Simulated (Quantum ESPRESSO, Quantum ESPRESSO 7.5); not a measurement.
# 1T-CoCl2, 1 layer: cutoff convergence

Which setting serves for 1T-CoCl2, 1 layer? The runs below step through one kind of setting.

Calculated with Quantum ESPRESSO 7.5; plane-wave DFT, PBE, SG15 norm-conserving pseudopotentials.

## 1. The starting structure

The cell holds 3 atoms: 2 Cl and 1 Co. Cell: a = 3.540 Å, b = 3.540 Å, c = 18.819 Å, α = 90.0°, β = 90.0°, γ = 120.0°. It derives from CoCl2. Vacuum lies along c.

## 2. Ground state: ecutwfc 90 Ry, ecutrho 360 Ry

The first run is the reference of the series.

c0.in

```
&control
  prefix = 'c0'
  outdir = './out'
  pseudo_dir = './pseudo'
  calculation = 'scf'
  tprnfor = .true.
/
&system
  ibrav = 0
  nat = 3
  ntyp = 2
  ecutwfc = 90
  ecutrho = 360
  occupations = 'smearing'
  smearing = 'fd'
  degauss = 0.004
  assume_isolated = 'esm'
  esm_bc = 'bc1'
  nspin = 2
  starting_magnetization(2) = 0.5
/
&electrons
  conv_thr = 1e-07
  mixing_beta = 0.4
  electron_maxstep = 120
  mixing_mode = 'local-TF'
/
ATOMIC_SPECIES
  Cl  35.4500  Cl_ONCV_PBE-1.2.upf
  Co  58.9332  Co_ONCV_PBE-1.2.upf
CELL_PARAMETERS angstrom
  3.54000000000000 0.00000000000000 0.00000000000000
  -1.77000000000000 3.06572992939691 0.00000000000000
  0.00000000000000 0.00000000000000 18.81875671820065
ATOMIC_POSITIONS crystal
  Cl  0.666666666667 0.333333333333 -0.048322977587
  Co  0.000000000000 0.000000000000 0.000000000000
  Cl  0.333333333333 0.666666666667 0.048322977587
K_POINTS automatic
  12 12 1 0 0 0
```

Run with:

```
$ OMP_NUM_THREADS=1 mpirun -n 4 pw.x -nk 4 -in c0.in > c0.out
```

The log of the run:

```text
Program PWSCF v.7.5 starts
[citation notice left out]

     Parallel version (MPI & OpenMP), running on       4 processor cores
     Number of MPI processes:                 4
     Threads/MPI process:                     1

     MPI processes distributed on     1 nodes
[...]
Current dimensions of program PWSCF are:
     Max number of different atomic species (ntypx) = 10
     Max number of k-points (npk) =  40000
     Max angular momentum in pseudopotentials (lmaxx) =  4
     Message from routine setup:
     using ibrav=0 with symmetry is DISCOURAGED, use correct ibrav instead

     K-points division:     npool     =       4
     Subspace diagonalization in iterative solution of the eigenvalue problem:
     a serial algorithm will be used

     G-vector sticks info
     --------------------
     sticks:   dense  smooth     PW     G-vecs:    dense   smooth      PW
     Sum        1111    1111    313               158969   158969   24091

     Using Slab Decomposition

     bravais-lattice index     =            0
     lattice parameter (alat)  =       6.6896  a.u.
     unit-cell volume          =    1378.2395 (a.u.)^3
     number of atoms/cell      =            3
     number of atomic types    =            2
     number of electrons       =        31.00
     number of Kohn-Sham states=           20
     kinetic-energy cutoff     =      90.0000  Ry
     charge density cutoff     =     360.0000  Ry
     scf convergence threshold =      1.0E-07
     mixing beta               =       0.4000
     number of iterations used =            8  local-TF  mixing
     Exchange-correlation= PBE
                           (   1   4   3   4   0   0   0)

     Effective Screening Medium Method
     =================================
     Boundary Conditions: Vacuum-Slab-Vacuum
     total charge in unit cell        =   0.0000
     grid points for fit at edges     =        4

     celldm(1)=   6.689630  celldm(2)=   0.000000  celldm(3)=   0.000000
     celldm(4)=   0.000000  celldm(5)=   0.000000  celldm(6)=   0.000000

     crystal axes: (cart. coord. in units of alat)
               a(1) = (   1.000000   0.000000   0.000000 )
               a(2) = (  -0.500000   0.866025   0.000000 )
               a(3) = (   0.000000   0.000000   5.316033 )

     reciprocal axes: (cart. coord. in units 2 pi/alat)
               b(1) = (  1.000000  0.577350 -0.000000 )
               b(2) = (  0.000000  1.154701  0.000000 )
               b(3) = (  0.000000 -0.000000  0.188110 )

     PseudoPot. # 1 for Cl read from file:
     ./pseudo/Cl_ONCV_PBE-1.2.upf
     Pseudo is Norm-conserving, Zval =  7.0
     Generated using ONCVPSP code by D. R. Hamann
     Using radial grid of  602 points,  4 beta functions with:
                l(1) =   0
                l(2) =   0
                l(3) =   1
                l(4) =   1

     PseudoPot. # 2 for Co read from file:
     ./pseudo/Co_ONCV_PBE-1.2.upf
     Pseudo is Norm-conserving, Zval = 17.0
     Generated using ONCVPSP code by D. R. Hamann
     Using radial grid of  602 points,  6 beta functions with:
                l(1) =   0
                l(2) =   0
                l(3) =   1
                l(4) =   1
                l(5) =   2
                l(6) =   2

     atomic species   valence    mass     pseudopotential
     Cl                7.00    35.45000     Cl( 1.00)
     Co               17.00    58.93320     Co( 1.00)

     Starting magnetic structure
     atomic species   magnetization
     Cl              0.000
     Co              0.500

     12 Sym. Ops., with inversion, found

   Cartesian axes

     site n.     atom                  positions (alat units)
         1        Cl     tau(   1) = (   0.5000000   0.2886751  -0.2568865  )
         2        Co     tau(   2) = (   0.0000000   0.0000000   0.0000000  )
         3        Cl     tau(   3) = (  -0.0000000   0.5773503   0.2568865  )

     number of k points=    19  Fermi-Dirac smearing, width (Ry)=  0.0040
                       cart. coord. in units 2pi/alat
        k(    1) = (   0.0000000   0.0000000   0.0000000), wk =   0.0069444
        k(    2) = (   0.0000000   0.0962250   0.0000000), wk =   0.0416667
        k(    3) = (   0.0000000   0.1924501   0.0000000), wk =   0.0416667
        k(    4) = (   0.0000000   0.2886751   0.0000000), wk =   0.0416667
        k(    5) = (   0.0000000   0.3849002   0.0000000), wk =   0.0416667
        k(    6) = (   0.0000000   0.4811252   0.0000000), wk =   0.0416667
        k(    7) = (   0.0000000  -0.5773503   0.0000000), wk =   0.0208333
        k(    8) = (   0.0833333   0.1443376   0.0000000), wk =   0.0416667
        k(    9) = (   0.0833333   0.2405626   0.0000000), wk =   0.0833333
        k(   10) = (   0.0833333   0.3367877   0.0000000), wk =   0.0833333
[...]
k(   19) = (   0.3333333   0.5773503   0.0000000), wk =   0.0138889

     Dense  grid:   158969 G-vectors     FFT dimensions: (  45,  45, 216)

     Estimated max dynamical RAM per process >     315.08 MB

     Estimated total dynamical RAM >       1.00 GB
     Generating pointlists ...
     new r_m :   0.2607 (alat units)  1.7438 (a.u.) for type    1
     new r_m :   0.2607 (alat units)  1.7438 (a.u.) for type    2

     Initial potential from superposition of free atoms

     starting charge      30.9532, renormalised to      31.0000

     negative rho (up, down):  1.025E-04 4.288E-05
     Starting wfcs are random

     total cpu time spent up to now is        2.5 secs

     per-process dynamical memory:   188.1 Mb

     Self-consistent Calculation

     iteration #  1     ecut=    90.00 Ry     beta= 0.40
     Davidson diagonalization with overlap
     c_bands:  1 eigenvalues not converged
     c_bands:  4 eigenvalues not converged
     c_bands:  2 eigenvalues not converged
     c_bands:  1 eigenvalues not converged
     c_bands:  4 eigenvalues not converged
     ethr =  1.00E-02,  avg # of iterations = 41.4

     negative rho (up, down):  1.607E-04 7.977E-04

     total cpu time spent up to now is       75.4 secs

     total energy              =    -330.37885854 Ry
     estimated scf accuracy    <       1.09355147 Ry

     total magnetization       =     2.83 Bohr mag/cell
     absolute magnetization    =     2.92 Bohr mag/cell

     iteration #  2     ecut=    90.00 Ry     beta= 0.40
[...]
negative rho (up, down):  2.469E-05 3.915E-04

[...]
total energy              =    -331.11204540 Ry
     estimated scf accuracy    <       0.35330163 Ry

[...]
absolute magnetization    =     1.03 Bohr mag/cell

     iteration # 12     ecut=    90.00 Ry     beta= 0.40
[...]
c_bands:  1 eigenvalues not converged
[...]
negative rho (up, down):  2.471E-07 8.962E-08

[...]
total energy              =    -331.41271151 Ry
     estimated scf accuracy    <       0.01514104 Ry

     total magnetization       =     1.00 Bohr mag/cell
     absolute magnetization    =     1.02 Bohr mag/cell

     iteration # 13     ecut=    90.00 Ry     beta= 0.40
[...]
total energy              =    -331.41184214 Ry
     estimated scf accuracy    <       0.00563422 Ry

     total magnetization       =     1.00 Bohr mag/cell
     absolute magnetization    =     1.03 Bohr mag/cell

     iteration # 14     ecut=    90.00 Ry     beta= 0.40
[...]
total energy              =    -331.41213240 Ry
     estimated scf accuracy    <       0.00166591 Ry

     total magnetization       =     1.12 Bohr mag/cell
     absolute magnetization    =     1.15 Bohr mag/cell

[...]
iteration # 20     ecut=    90.00 Ry     beta= 0.40
[...]
negative rho (up, down):  2.277E-05 3.947E-05

[...]
total energy              =    -331.41367031 Ry
     estimated scf accuracy    <       0.00002784 Ry

     total magnetization       =     1.03 Bohr mag/cell
     absolute magnetization    =     1.06 Bohr mag/cell

     iteration # 21     ecut=    90.00 Ry     beta= 0.40
[...]
negative rho (up, down):  3.478E-06 1.094E-05

[...]
total energy              =    -331.41358088 Ry
     estimated scf accuracy    <       0.00001327 Ry

     total magnetization       =     1.03 Bohr mag/cell
     absolute magnetization    =     1.07 Bohr mag/cell

     iteration # 22     ecut=    90.00 Ry     beta= 0.40
[...]
c_bands:  2 eigenvalues not converged
     c_bands:  2 eigenvalues not converged
     c_bands:  1 eigenvalues not converged
     c_bands:  2 eigenvalues not converged
[...]
negative rho (up, down):  5.194E-08 6.170E-07

[...]
total energy              =    -331.41357486 Ry
     estimated scf accuracy    <       0.00000195 Ry

     total magnetization       =     1.03 Bohr mag/cell
     absolute magnetization    =     1.07 Bohr mag/cell

     iteration # 23     ecut=    90.00 Ry     beta= 0.40
[...]
c_bands:  1 eigenvalues not converged
[...]
negative rho (up, down):  1.931E-06 5.345E-06

[...]
total energy              =    -331.41357181 Ry
     estimated scf accuracy    <       0.00000112 Ry

     total magnetization       =     1.03 Bohr mag/cell
     absolute magnetization    =     1.07 Bohr mag/cell

     iteration # 24     ecut=    90.00 Ry     beta= 0.40
[...]
negative rho (up, down):  8.606E-07 1.490E-06

[...]
total energy              =    -331.41356678 Ry
     estimated scf accuracy    <       0.00000087 Ry

     total magnetization       =     1.03 Bohr mag/cell
     absolute magnetization    =     1.07 Bohr mag/cell

     iteration # 25     ecut=    90.00 Ry     beta= 0.40
[...]
negative rho (up, down):  3.604E-06 3.622E-06

[...]
total energy              =    -331.41355982 Ry
     estimated scf accuracy    <       0.00000021 Ry

     total magnetization       =     1.03 Bohr mag/cell
     absolute magnetization    =     1.07 Bohr mag/cell

     iteration # 26     ecut=    90.00 Ry     beta= 0.40
[...]
c_bands:  1 eigenvalues not converged
     c_bands:  1 eigenvalues not converged
     c_bands:  1 eigenvalues not converged
     c_bands:  2 eigenvalues not converged
     c_bands:  2 eigenvalues not converged
     c_bands:  1 eigenvalues not converged
     c_bands:  2 eigenvalues not converged
[...]
negative rho (up, down):  1.201E-06 1.238E-06

[...]
total energy              =    -331.41355925 Ry
     estimated scf accuracy    <       0.00000011 Ry

     total magnetization       =     1.04 Bohr mag/cell
     absolute magnetization    =     1.07 Bohr mag/cell

     iteration # 27     ecut=    90.00 Ry     beta= 0.40
[...]
c_bands:  1 eigenvalues not converged
[...]
Magnetic moment per site  (integrated on atomic sphere of radius R)
     atom   1 (R=0.261)  charge=  4.8384  magn=  0.0501
     atom   2 (R=0.261)  charge= 15.0858  magn=  0.8834
     atom   3 (R=0.261)  charge=  4.8384  magn=  0.0501

[...]
End of self-consistent calculation

 ------ SPIN UP ------------

          k = 0.0000 0.0000 0.0000 ( 19865 PWs)   bands (ev):

  -100.4172 -64.0156 -64.0156 -63.4562 -23.4660 -20.8053 -11.7027 -11.7027
   -11.1842  -8.4270  -8.4270  -8.2806  -6.9819  -6.9819  -5.7900  -4.7415
    -4.7414  -1.0150  -0.4628   0.0324

          k = 0.0000 0.0962 0.0000 ( 19845 PWs)   bands (ev):

  -100.4172 -64.0160 -64.0157 -63.4561 -23.4031 -20.8254 -11.7711 -11.6705
   -11.1645  -8.7786  -8.6040  -8.1701  -6.8535  -6.8405  -5.7976  -4.9140
    -4.7981  -0.8353  -0.3642   0.1636

          k = 0.0000 0.1925 0.0000 ( 19839 PWs)   bands (ev):

  -100.4171 -64.0169 -64.0159 -63.4560 -23.2209 -20.8875 -11.9377 -11.5758
   -11.1592  -9.4122  -8.9852  -7.9355  -6.6502  -6.6212  -5.9012  -5.2843
    -4.8950  -0.3969  -0.1054   0.5423

          k = 0.0000 0.2887 0.0000 ( 19857 PWs)   bands (ev):

  -100.4171 -64.0183 -64.0163 -63.4558 -22.9400 -20.9968 -12.1782 -11.4243
   -11.3043  -9.7609  -9.4086  -7.8281  -6.5862  -6.4541  -6.1676  -5.5317
    -4.8964  -0.0023   0.3576   0.7611

          k = 0.0000 0.3849 0.0000 ( 19884 PWs)   bands (ev):

  -100.4170 -64.0197 -64.0166 -63.4557 -22.5970 -21.1578 -12.5428 -11.4780
   -11.2268  -9.8091  -9.6998  -8.0093  -6.6694  -6.4786  -6.3795  -5.5077
    -4.7891   0.1008   0.9713   1.0859

          k = 0.0000 0.4811 0.0000 ( 19880 PWs)   bands (ev):

  -100.4170 -64.0207 -64.0168 -63.4555 -22.2538 -21.3599 -12.9056 -11.5087
   -11.0090 -10.1480  -9.5122  -8.2985  -6.7787  -6.6046  -6.5199  -5.3429
    -4.6755   0.1526   1.2390   1.9387

[...]
the Fermi energy is    -5.1570 ev

!    total energy              =    -331.41355586 Ry
     estimated scf accuracy    <       0.00000004 Ry
     smearing contrib. (-TS)   =      -0.00150192 Ry
     internal energy E=F+TS    =    -331.41205394 Ry

     The total energy is F=E-TS. E is the sum of the following terms:
     one-electron contribution =     342.96130149 Ry
     hartree contribution      =    -176.42850306 Ry
     xc contribution           =     -39.46608674 Ry
     ewald contribution        =    -458.47876564 Ry

     total magnetization       =     1.04 Bohr mag/cell
     absolute magnetization    =     1.07 Bohr mag/cell

     convergence has been achieved in  27 iterations

     Forces acting on atoms (cartesian axes, Ry/au):

     atom    1 type  1   force =     0.00000000    0.00000000   -0.13030219
     atom    2 type  2   force =     0.00000000   -0.00000000    0.00000000
     atom    3 type  1   force =     0.00000000   -0.00000000    0.13030219

     Total force =     0.184275     Total SCF correction =     0.000296

[...]
=------------------------------------------------------------------------------=
   JOB DONE.
=------------------------------------------------------------------------------=
[...]
```

Wall time 5.5 min (4 MPI ranks of Arm Neoverse V2, shared host); peak memory 1.2 GiB; 22 min of CPU time.

This step gave:

| Property | Result |
| --- | --- |
| free energy | -4509.1111 eV |
| energy at zero smearing | -4509.1009 eV |
| Fermi energy | -5.157 eV |
| magnetization | 1.04 μB |
| absolute magnetization | 1.07 μB |
| site moments | 0.0501, 0.8834, 0.0501 μB |
| vacuum line at the lower end of the cell, over the Fermi level | 5.157 eV |
| vacuum line at the upper end of the cell, over the Fermi level | 5.157 eV |

Electrostatic potential energy of an electron; zero at the Fermi level. The potential energy, planar mean by z:

```csv
z (Å),"potential energy, planar mean (eV)"
-9,5.16
-8,5.16
-7,5.16
-6,5.16
-5,5.16
-4,5.16
-3,5.11
-2,4.01
-1,-17.0
0,-7.31
1,-17.0
2,4.01
3,5.11
4,5.16
5,5.16
6,5.16
7,5.16
8,5.16
9,5.16
```

The program's own clock; routines nest. Time by routine:

```csv
routine,wall time (s),calls
PWSCF,327.5,1
electrons,324.6,1
c_bands,261.5,27
cegterg,223.7,285
h_psi,187.8,2739
fftw,174.7,54056
vloc_psi,173.2,2739
mix_rho,30.41,27
sum_band,23,27
ffts,19.29,3206
v_of_rho,8.43,28
calbec,7.24,2779
add_vuspsi,7.05,2739
h_psi:calbec,7.04,2739
```

The vacuum levels are read from the outermost 0.7 Å of the cell on either side.

The run needed 27 iterations to bring the estimated error under 1e-07 Ry; the largest force on any atom, held or free, is 3.35 eV/Å, so this geometry is far from relaxed and its levels are not those of the real material. The cell keeps a moment of 1.0 μB.

Inside the slab this potential holds the local part of the pseudopotentials, which can be repulsive at the nuclei; only its value in the vacuum has a meaning of its own.

(Continued in part 2 of 4.)

[Logs are printed without paths, hosts, clocks, repeated set-up lines and the standing remarks that a program may print on its own settings, such as how far it seeks lower states.]

[Hosts, paths, dates, database ids (printed as entryN), source tags and the programs' standing remarks are cut or masked in the printed files.]

[Maps of the electrostatic potential energy from the unnamed code leave out the sawtooth potential of an applied field or a dipole correction, so their vacuum need not be flat; planar profiles and work functions include it.]
